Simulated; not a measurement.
The system is Mg-Sc-Sc-Mg stack of (100) layers.

The cell holds 4 atoms: 2 Mg and 2 Sc. Cell: a = 3.187 Å, b = 3.187 Å, c = 37.730 Å, α = 90.0°, β = 90.0°, γ = 90.0°. Vacuum lies along c.

```xyz
4
Lattice="3.1868 0.0000 0.0000 0.0000 3.1868 0.0000 0.0000 0.0000 37.7305" Properties=species:S:1:pos:R:3
Mg    0.0000    0.0000    5.6604
Sc    1.5934    1.5934    7.8730
Sc    0.0000    0.0000   10.0922
Mg    1.5934    1.5934   12.3048
```

Level of theory: DFT PBEsol, scalar-relativistic, plane waves, PAW; PAW set soft_1. Settings: cutoff 420 eV, 8×8×1 k-mesh, Methfessel-Paxton occupations, smearing width 0.2 eV, 16×16×1 scattering mesh, 2×2×1 q-mesh, PAW set soft 1. Values taken over the cell's volume include its vacuum. The resistivity is not converged: the component that moves most changes by 12 % between the two finest meshes at 300 K. The structure is a hand-built model.

Question: Predict the Eliashberg function α²F against phonon energy.

λ = 2∫α²F(ω)/ω dω weights soft modes most: the lower half of the spectrum holds 8 % of the area but 16 % of λ. The coupling constant from the curve is λ = 0.39; modes below 20.5 meV give half. Distinct peaks of the Eliashberg function α²F (α²F) stand at 16.0, 20.1, 22.1, 26.7 and 28.2 meV; the one at 26.7 meV is strongest.

The Eliashberg function α²F has structure finer than the step of the table below, so its rows give means over 0.5 meV, whole bins alone (the curve runs from 0.113 to 28.9 meV). Peaks (meV: height): α²F 15.99: 0.288, 20.08: 0.324, 22.12: 0.374, 26.66: 0.625, 28.25: 0.524; Mg 15.99: 0.0966, 22.35: 0.199, 24.62: 0.154, 26.66: 0.314; Sc 15.99: 0.192, 20.08: 0.195, 22.12: 0.177, 26.66: 0.311, 28.25: 0.397.

Table of Eliashberg function α²F by phonon energy; means over each step:

| phonon energy (meV) | α²F | Mg | Sc |
| --- | --- | --- | --- |
| 0.5 | 7.8e-5 | 1.8e-5 | 1.8e-5 |
| 1.0 | 3.3e-4 | 1.2e-4 | 2.1e-4 |
| 1.5 | 0.00110 | 3.5e-4 | 7.0e-4 |
| 2.0 | 0.00207 | 7.2e-4 | 0.00135 |
| 2.5 | 0.00286 | 0.00100 | 0.00185 |
| 3.0 | 0.00352 | 0.00125 | 0.00228 |
| 3.5 | 0.00394 | 0.00139 | 0.00254 |
| 4.0 | 0.00512 | 0.00179 | 0.00332 |
| 4.5 | 0.00768 | 0.00270 | 0.00498 |
| 5.0 | 0.00848 | 0.00298 | 0.00550 |
| 5.5 | 0.00926 | 0.00327 | 0.00599 |
| 6.0 | 0.0104 | 0.00369 | 0.00670 |
| 6.5 | 0.0125 | 0.00447 | 0.00801 |
| 7.0 | 0.0144 | 0.00517 | 0.00917 |
| 7.5 | 0.0155 | 0.00563 | 0.00989 |
| 8.0 | 0.0162 | 0.00587 | 0.0104 |
| 8.5 | 0.0182 | 0.00650 | 0.0117 |
| 9.0 | 0.0196 | 0.00698 | 0.0127 |
| 9.5 | 0.0215 | 0.00761 | 0.0139 |
| 10.0 | 0.0233 | 0.00814 | 0.0151 |
| 10.5 | 0.0259 | 0.00900 | 0.0169 |
| 11.0 | 0.0278 | 0.00964 | 0.0181 |
| 11.5 | 0.0321 | 0.0112 | 0.0209 |
| 12.0 | 0.0376 | 0.0142 | 0.0233 |
| 12.5 | 0.0548 | 0.0271 | 0.0277 |
| 13.0 | 0.0618 | 0.0336 | 0.0283 |
| 13.5 | 0.0638 | 0.0328 | 0.0310 |
| 14.0 | 0.0704 | 0.0317 | 0.0387 |
| 14.5 | 0.0888 | 0.0364 | 0.0524 |
| 15.0 | 0.117 | 0.0456 | 0.0717 |
| 15.5 | 0.177 | 0.0585 | 0.118 |
| 16.0 | 0.241 | 0.0783 | 0.163 |
| 16.5 | 0.165 | 0.0586 | 0.106 |
| 17.0 | 0.171 | 0.0644 | 0.107 |
| 17.5 | 0.182 | 0.0693 | 0.112 |
| 18.0 | 0.187 | 0.0720 | 0.115 |
| 18.5 | 0.194 | 0.0777 | 0.117 |
| 19.0 | 0.220 | 0.0926 | 0.127 |
| 19.5 | 0.228 | 0.0937 | 0.134 |
| 20.0 | 0.294 | 0.122 | 0.172 |
| 20.5 | 0.231 | 0.119 | 0.112 |
| 21.0 | 0.200 | 0.116 | 0.0842 |
| 21.5 | 0.244 | 0.136 | 0.108 |
| 22.0 | 0.342 | 0.182 | 0.161 |
| 22.5 | 0.321 | 0.168 | 0.153 |
| 23.0 | 0.279 | 0.143 | 0.136 |
| 23.5 | 0.234 | 0.117 | 0.117 |
| 24.0 | 0.238 | 0.123 | 0.115 |
| 24.5 | 0.244 | 0.127 | 0.117 |
| 25.0 | 0.127 | 0.0663 | 0.0606 |
| 25.5 | 0.164 | 0.0887 | 0.0756 |
| 26.0 | 0.227 | 0.118 | 0.109 |
| 26.5 | 0.460 | 0.226 | 0.234 |
| 27.0 | 0.413 | 0.190 | 0.223 |
| 27.5 | 0.306 | 0.0942 | 0.212 |
| 28.0 | 0.406 | 0.103 | 0.303 |
| 28.5 | 0.291 | 0.0695 | 0.222 |

Cost of the run (DFPT phonons and electron-phonon coupling, PBEsol, MgSc, 4 atoms, k-mesh 8×8×1, cutoff 420 eV, q-mesh 2×2×1, dense mesh 16×16×1): 3.8 min of wall time on 4 threads of Arm Neoverse V2, shared host.

[Logs are printed without paths, hosts, clocks, repeated set-up lines and the standing remarks that a program may print on its own settings, such as how far it seeks lower states.]

[Hosts, paths, dates, database ids (printed as entryN), source tags and the programs' standing remarks are cut or masked in the printed files.]
